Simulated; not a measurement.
# The gap of ZnCdTeSe (zincblende [001] superlattice): a ladder of methods and an error budget, part 2 of 2

Aim: a best estimate of the quasiparticle gap of ZnCdTeSe (zincblende [001] superlattice), with each correction and its cost laid out.

Density functionals, hybrids, G0W0, plane waves, PAW. Known limits of the many-body steps: not at the basis limit; no spin-orbit coupling; coarse k mesh.

So far. Step 4 (HSE06): The gap stands +1.08 eV against LDA. Step 5 (G0W0, 4×4×2 mesh, 326 empty bands, screening to 48 eV): The gap on the mesh goes from 0.47 eV to 1.41 eV, a correction of +0.93 eV. Between the two edge states, bare exchange in place of the xc potential would open the gap by 5.55 eV, and correlation takes back 4.61 eV.

## 6. G0W0, 4×4×2 mesh, 1289 empty bands, screening to 120 eV

Level of this step: G0W0 on LDA, plane waves, PAW.

Another rung: the empty bands reach about as high as the screening cutoff, so the two stay in balance.

input.yaml

```yaml
crystal:
  lattice:
    - [4.2477516389, 0.0, 0.0]
    - [0.0, 4.2384241086, 0.0]
    - [0.0, 0.0, 23.9974504497]
  atoms:
    - { symbol: Cd, position: [0.0, 0.0, 0.0346465695] }
    - { symbol: Se, position: [0.5, 0.0, 0.097386858] }
    - { symbol: Cd, position: [0.5, 0.5, 0.1604098875] }
    - { symbol: Se, position: [0.0, 0.5, 0.2228865684] }
    - { symbol: Cd, position: [0.0, 0.0, 0.2857756091] }
    - { symbol: Se, position: [0.5, 0.0, 0.3482697111] }
    - { symbol: Cd, position: [0.5, 0.5, 0.4111120699] }
    - { symbol: Se, position: [0.0, 0.5, 0.4740668604] }
    - { symbol: Zn, position: [0.0, 0.0, 0.5266492238] }
    - { symbol: Te, position: [0.5, 0.0, 0.5885479153] }
    - { symbol: Zn, position: [0.5, 0.5, 0.6507445728] }
    - { symbol: Te, position: [0.0, 0.5, 0.7129711919] }
    - { symbol: Zn, position: [0.0, 0.0, 0.7754138374] }
    - { symbol: Te, position: [0.5, 0.0, 0.8376144462] }
    - { symbol: Zn, position: [0.5, 0.5, 0.9001038283] }
    - { symbol: Te, position: [0.0, 0.5, 0.9618497267] }
kpoints:
  mp_grid: { grid: [4, 4, 2] }
hamiltonian:
  xc: lda
scf:
  occupations: { method: fixed }
gw:
  n_empty_bands: 1289
  ecut_chi: 120.0
  qp_bands: [v4, c4]
  qp_kpoints: band_edges
  screening: { model: contour_deformation }
```

On the command line:

```bash
$ dft run input.yaml --threads 3 --pin off --max-ram 92160MiB --backend cuda --events-out ev --progress --plain --runs-dir out --devices 1 --max-vram 13GiB
```

Numbers of over 12 decimals in the logs are rounded to 6 here.

The program printed:

```text
GPUs: using 1 of 1 available (devices: 1).
[...]
GPU FFT provider: cuFFT
GPU libraries: cuBLAS 13.8.2, cuFFT 12.4.0, cuSOLVER 12.3.4
Crystal: 16 atoms, lattice volume = 432.045 Å³
Basis set: ecut = 420 eV, 8401 PW (Γ)
Bands: 154, of which v1, the nominal top of the filled ones, is band 128 counted from 1 (127 counted from 0)
Symmetry: 4 space group operations
[...]
k-points: 18 of 32
[...]
GPU buffer pool allocated for 145800 grid points (all kernels)
[...]
SCF iter   1: F=—  HF=-94305.744215 eV  |F-HF|=—  |Δ(HF+E_count)|=         —  Δρ=6.06e-3  dr2=1.33e-1  ethr=1.77e-3  ⟨swp⟩=5.0  Hψ=8649  notcnv=0  defer=412
[...]
SCF iter   9: F=-94305.706537 eV  HF=-94305.706537 eV  |F-HF|=6.53e-8  |Δ(HF+E_count)|=   4.53e-8  Δρ=4.44e-6  dr2=6.82e-8  ethr=3.91e-11  ⟨swp⟩=12.3  Hψ=13615  notcnv=0
SCF 1 converged in 9 iterations: F = -94305.706537 eV  dr2 = 6.82e-8
[...]
G₀W₀ screening: q 1/18
[... further progress lines ...]
SCF converged after 9 iterations
Free energy (F): -94305.706537 eV
[...]
Internal energy: -94305.706537 eV  (E = F + TS)
E sigma→0 (E₀):  -94305.706537 eV
Fermi energy:    7.784656 eV
[...]
--- Band table (eV; the first three rows and the last of 18) ---
  k-point 0: bands = [... 124 lower, 7.2253, 7.5321, 7.6751, 7.7847, 8.2581, 9.5966, 9.7755, 9.9603, ... 22 higher]
  k-point 1: bands = [... 124 lower, 7.3163, 7.3200, 7.6466, 7.7690, 8.6855, 9.0751, 9.9286, 9.9536, ... 22 higher]
  k-point 2: bands = [... 124 lower, 7.0879, 7.1294, 7.1711, 7.4748, 9.4593, 9.6261, 10.3048, 10.3524, ... 22 higher]
  k-point 17: bands = [... 124 lower, 5.3686, 5.3791, 5.3840, 5.4495, 10.2260, 10.2338, 10.2957, 10.3569, ... 22 higher]
[...]
0   125      7.2253   -18.6042     1.6623   -16.5434  0.7398     6.8002     6.8268  root
     0   126      7.5321   -19.1458     1.1463   -17.6730  0.7501     7.1940     7.2057  root
     0   127      7.6751   -19.4156     1.5487   -17.4811  0.7459     7.2667     7.2893  root
     0   128      7.7847   -19.0190     1.4691   -17.1793  0.7464     7.3946     7.4141  root
     0   129      8.2581   -10.5094    -3.2660   -14.2151  0.7725     8.7417     8.6978  root
     0   130      9.5966   -10.2276    -3.6396   -14.2463  0.7438    10.0041     9.9758  root
     0   131      9.7755   -10.0247    -3.7924   -14.2419  0.7403    10.2222    10.2003  root
     0   132      9.9603    -8.3183    -3.8140   -12.4771  0.7595    10.3204    10.3051  root
     1   125      7.3163   -19.5256     1.7384   -17.4037  0.7411     6.9106     6.9329  root
     1   126      7.3200   -19.2513     1.7053   -17.1549  0.7410     6.9047     6.9289  root
     1   127      7.6466   -19.2523     1.5382   -17.3248  0.7456     7.2337     7.2574  root
     1   128      7.7690   -18.9010     1.4608   -17.0690  0.7461     7.3782     7.3979  root
     1   129      8.6855   -12.0692    -2.6831   -15.0214  0.7625     8.9613     8.9546  root
     1   130      9.0751   -10.8390    -3.5779   -14.8548  0.7522     9.5746     9.5130  root ?
     1   131      9.9286    -7.5812    -3.7768   -11.6626  0.7627    10.2438    10.2332  root
     1   132      9.9536    -8.0640    -3.8000   -12.1943  0.7607    10.2974    10.2838  root
     2   125      7.0879   -18.8025     1.5719   -16.8431  0.7434     6.6777     6.7005  root
     2   126      7.1294   -18.7741     1.7239   -16.6443  0.7396     6.6946     6.7234  root
     2   127      7.1711   -18.3835     1.4640   -16.5377  0.7449     6.7677     6.7893  root
     2   128      7.4748   -19.0367     1.5936   -17.0462  0.7440     7.0519     7.0778  root
     2   129      9.4593    -9.4571    -3.7770   -13.6749  0.7637     9.9459     9.9000  root ?
     2   130      9.6261    -9.1463    -3.9244   -13.5252  0.7638    10.1409    10.0806  root ?
     2   131     10.3048    -9.6951    -4.1391   -14.3569  0.7534    10.8605    10.8275  root ?
     2   132     10.3524    -8.9814    -4.0419   -13.4476  0.7530    10.8155    10.7767  root
     3   125      6.9559   -18.3579     1.5235   -16.4516  0.7415     6.5508     6.5731  root
     3   126      7.0881   -17.9529     1.4077   -16.1691  0.7437     6.6912     6.7120  root
     3   127      7.1912   -19.1865     1.7570   -17.0322  0.7400     6.7681     6.7939  root
     3   128      7.4651   -18.9659     1.5873   -16.9802  0.7440     7.0403     7.0667  root
[...]
3   131     10.0258    -9.2637    -4.0263   -13.7892  0.7581    10.5588    10.5250  root ?
     3   132     10.2804    -9.6063    -4.1383   -14.2734  0.7544    10.8407    10.8093  root ?
[...]
4   129      9.4905    -8.9481    -3.9267   -13.3297  0.7672    10.0062     9.9454  root ?
     4   130      9.5145    -8.9419    -3.9475   -13.3471  0.7671    10.0371     9.9721  root ?
     4   131     10.2804    -9.2456    -4.1359   -13.8370  0.7523    10.8028    10.7359  root ?
     4   132     10.3086    -9.2503    -4.1576   -13.8659  0.7523    10.8371    10.7667  root ?
[...]
5   130      9.7099    -9.2453    -3.9430   -13.6397  0.7620    10.2182    10.1612  root ?
     5   131      9.8402    -9.0515    -4.0144   -13.5240  0.7630    10.3649    10.2983  root ?
     5   132      9.8676    -9.0968    -4.0171   -13.5711  0.7614    10.3902    10.3247  root ?
[...]
6   129      9.4646    -9.3810    -3.7876   -13.6098  0.7627     9.9520     9.9058  root ?
     6   130      9.5620    -9.0694    -3.9016   -13.4220  0.7632    10.0688    10.0130  root ?
     6   131     10.1855    -9.1121    -4.1037   -13.6678  0.7547    10.6963    10.6376  root ?
     6   132     10.2965    -9.5848    -4.1287   -14.1733  0.7528    10.8264    10.7563  root ?
[...]
7   130      9.6804    -9.1936    -3.8890   -13.5258  0.7603    10.1721    10.1236  root ?
     7   131      9.9809    -9.2118    -4.0319   -13.6996  0.7586    10.5001    10.4367  root ?
     7   132     10.2380    -9.5613    -4.1200   -14.2027  0.7549    10.7908    10.7594  root ?
[...]
12   129      9.3971    -8.9379    -3.9249   -13.3177  0.7642     9.9129     9.8520  root ?
    12   130      9.5235    -8.8673    -3.9340   -13.2567  0.7674    10.0402     9.9788  root ?
    12   131     10.2089    -9.0672    -4.1489   -13.6729  0.7536    10.7327    10.6657  root ?
    12   132     10.3214    -9.2220    -4.1493   -13.8273  0.7522    10.8454    10.7774  root ?
[...]
13   129      9.5027    -9.1257    -3.9226   -13.4990  0.7599    10.0096     9.9534  root ?
    13   130      9.6963    -9.0255    -3.9041   -13.3750  0.7637    10.1922    10.1416  root ?
    13   131      9.8764    -9.1909    -4.0108   -13.7004  0.7613    10.4085    10.3751  root ?
    13   132      9.9092    -9.0838    -4.0123   -13.5511  0.7626    10.4263    10.3642  root ?
    16   125      5.4019   -16.6103     2.0862   -14.0839  0.7205     4.9157     4.9616  root ?
    16   126      5.4151   -16.7084     2.1022   -14.1613  0.7218     4.9208     4.9703  root ?
[...]
16   131     10.2561    -8.7867    -3.7963   -12.9479  0.7609    10.6395    10.6210  root
    16   132     10.3098    -8.6816    -3.8107   -12.8574  0.7609    10.6934    10.6749  root
    17   125      5.3686   -16.3220     2.0436   -13.8396  0.7201     4.8848     4.9299  root ?
    17   126      5.3791   -16.6594     2.1052   -14.1112  0.7197     4.8882     4.9361  root
    17   127      5.3840   -16.6517     2.0963   -14.1104  0.7213     4.8892     4.9390  root ?
    17   128      5.4495   -16.1044     1.9367   -13.7374  0.7232     4.9794     5.0192  root
    17   129     10.2260    -7.0048    -3.6748   -10.9228  0.7680    10.4748    10.4692  root
    17   130     10.2338    -7.0435    -3.6675   -10.9465  0.7674    10.4745    10.4693  root
    17   131     10.2957    -8.8227    -3.8077   -12.9934  0.7594    10.6771    10.6587  root
    17   132     10.3569    -8.7073    -3.8222   -12.8910  0.7590    10.7366    10.7185  root
```

The job ended after 7.5 min (1 × NVIDIA H100 80GB HBM3 (shared by 6 runs) with 3 threads of AMD EPYC 7R13 (Zen 3), shared host; peak memory 11 GiB; 12 min of CPU time).

Numbers from this step:

- bands summed: 1417
- RPA ε∞ on this mesh (eigenvalues): 13.14, 18.40, 22.67
- plane waves in the screening matrix: 1303
- q-points in the mesh: 32
- G0W0 gap on the mesh: 1.284 eV
- k of the valence top: 0, 0, 0
- k of the conduction bottom: 0, 0, 0
- starting gap on the mesh: 0.4735 eV
- Z at the valence top: 0.7464
- Z at the conduction bottom: 0.7725
- least direct G0W0 gap on the computed points: 1.284 eV

Against the run with 4×4×2 mesh, 326 empty bands, screening to 48 eV, the gap moves by −0.12 eV.

Limits: finite bands, cutoff and mesh; no spin-orbit coupling; coarse k mesh. v1 is the top filled band, c1 the lowest empty one. Levels before and after the correction, in eV, zero at the valence-band top of each column:

```tsv
	conduction bottom	valence top
Kohn-Sham	0.47	0.00
G0W0	1.28	0.00
```

```tsv
	level	occupation	energy (eV)
Kohn-Sham	Γ v4	2	-0.559
Kohn-Sham	Γ v3	2	-0.253
Kohn-Sham	Γ v2	2	-0.110
Kohn-Sham	Γ v1	2	0.000
Kohn-Sham	Γ c1	0	0.473
Kohn-Sham	Γ c2	0	1.812
Kohn-Sham	Γ c3	0	1.991
Kohn-Sham	Γ c4	0	2.176
G0W0	Γ v4	2	-0.587
G0W0	Γ v3	2	-0.208
G0W0	Γ v2	2	-0.125
G0W0	Γ v1	2	0.000
G0W0	Γ c1	0	1.284
G0W0	Γ c2	0	2.562
G0W0	Γ c3	0	2.786
G0W0	Γ c4	0	2.891
```

How the two edges are built up, in eV (the quasiparticle level is the starting level plus Σx plus Σc less Vxc):

```tsv
run	edge	start	Σx	Σc	Vxc	Z	QP
454 bands	valence top	7.78	-19.02	1.88	-17.18	0.75	7.82
454 bands	conduction bottom	8.26	-10.51	-2.73	-14.22	0.77	9.23
1417 bands	valence top	7.78	-19.02	1.47	-17.18	0.75	7.41
1417 bands	conduction bottom	8.26	-10.51	-3.27	-14.22	0.77	8.70
```

## 7. The ladder

Times are wall times on 1 × NVIDIA H100 80GB HBM3 (shared by 6 runs) with 3 threads of AMD EPYC 7R13 (Zen 3), shared host, good to a factor of about two. G0W0 rows are gaps on the mesh, lowered by the amount that the mesh misses the start's edges, a rough step that assumes the same correction there.

```tsv
level	gap (eV)	least direct gap (eV)	time
LDA	0.48	0.48	18 s
LDA+SOC	0.28	0.28	37 s
HSE06	1.56	1.56	2.7 min
G0W0@LDA (326 empty bands)	1.41	-	3.2 min
G0W0@LDA (1289 empty bands)	1.28	-	7.5 min
```

## 8. Adding up the best estimate

```tsv
term	eV	running total (eV)
G0W0 on the mesh, top rung	1.284	1.284
to the limit, by a line in one over the bands through the two top rungs	−0.059	1.225
spin-orbit change, from LDA	−0.198	1.027
```

## 9. Results

```yaml
lda_gap: 0.48 eV, direct
hse06: 1.56 eV
g0w0_top_rung_on_the_mesh: 1.28 eV
best_estimate_g0w0_lda_with_spin_orbit_change: 1.03 eV
gw_settings_of_the_top_rung: 4×4×2 mesh, 1289 empty bands, screening to 120 eV
known_limits: one-shot GW, static lattice; one k mesh, untested; coarse k mesh
```

**Reading.** The best estimate for G0W0@LDA is 1.03 eV, direct on the mesh, against 0.28 eV at the start (both with spin-orbit coupling). The limit rests on the two highest rungs, unchecked by another pair. Among the functionals HSE06 comes nearest: +0.34 eV from the estimate without its spin-orbit term (1.23 eV). All runs took 14 min, 75 % of it in G0W0. The 4×4×2 mesh is coarse for this cell (its supercell is 17 Å along the shortest edge). The RPA ε∞ on it, from the LDA start, is 13.14, 18.40 and 22.67; such meshes misread the long-range screening, most where the gap is narrow.

[Paths, hosts, dates, memory and timing lines, banners, echoed tables and standing remarks are left out of the program output.]

[Logs are printed without paths, hosts, clocks, repeated set-up lines and the standing remarks that a program may print on its own settings, such as how far it seeks lower states.]

[Runs of the session that timed out or met a known fault of the program may be left out.]

[Cells called generated may have been cut or substituted from an entry of the Crystallography Open Database or the Materials Project.]

[Hosts, paths, dates, database ids (printed as entryN), source tags and the programs' standing remarks are cut or masked in the printed files.]
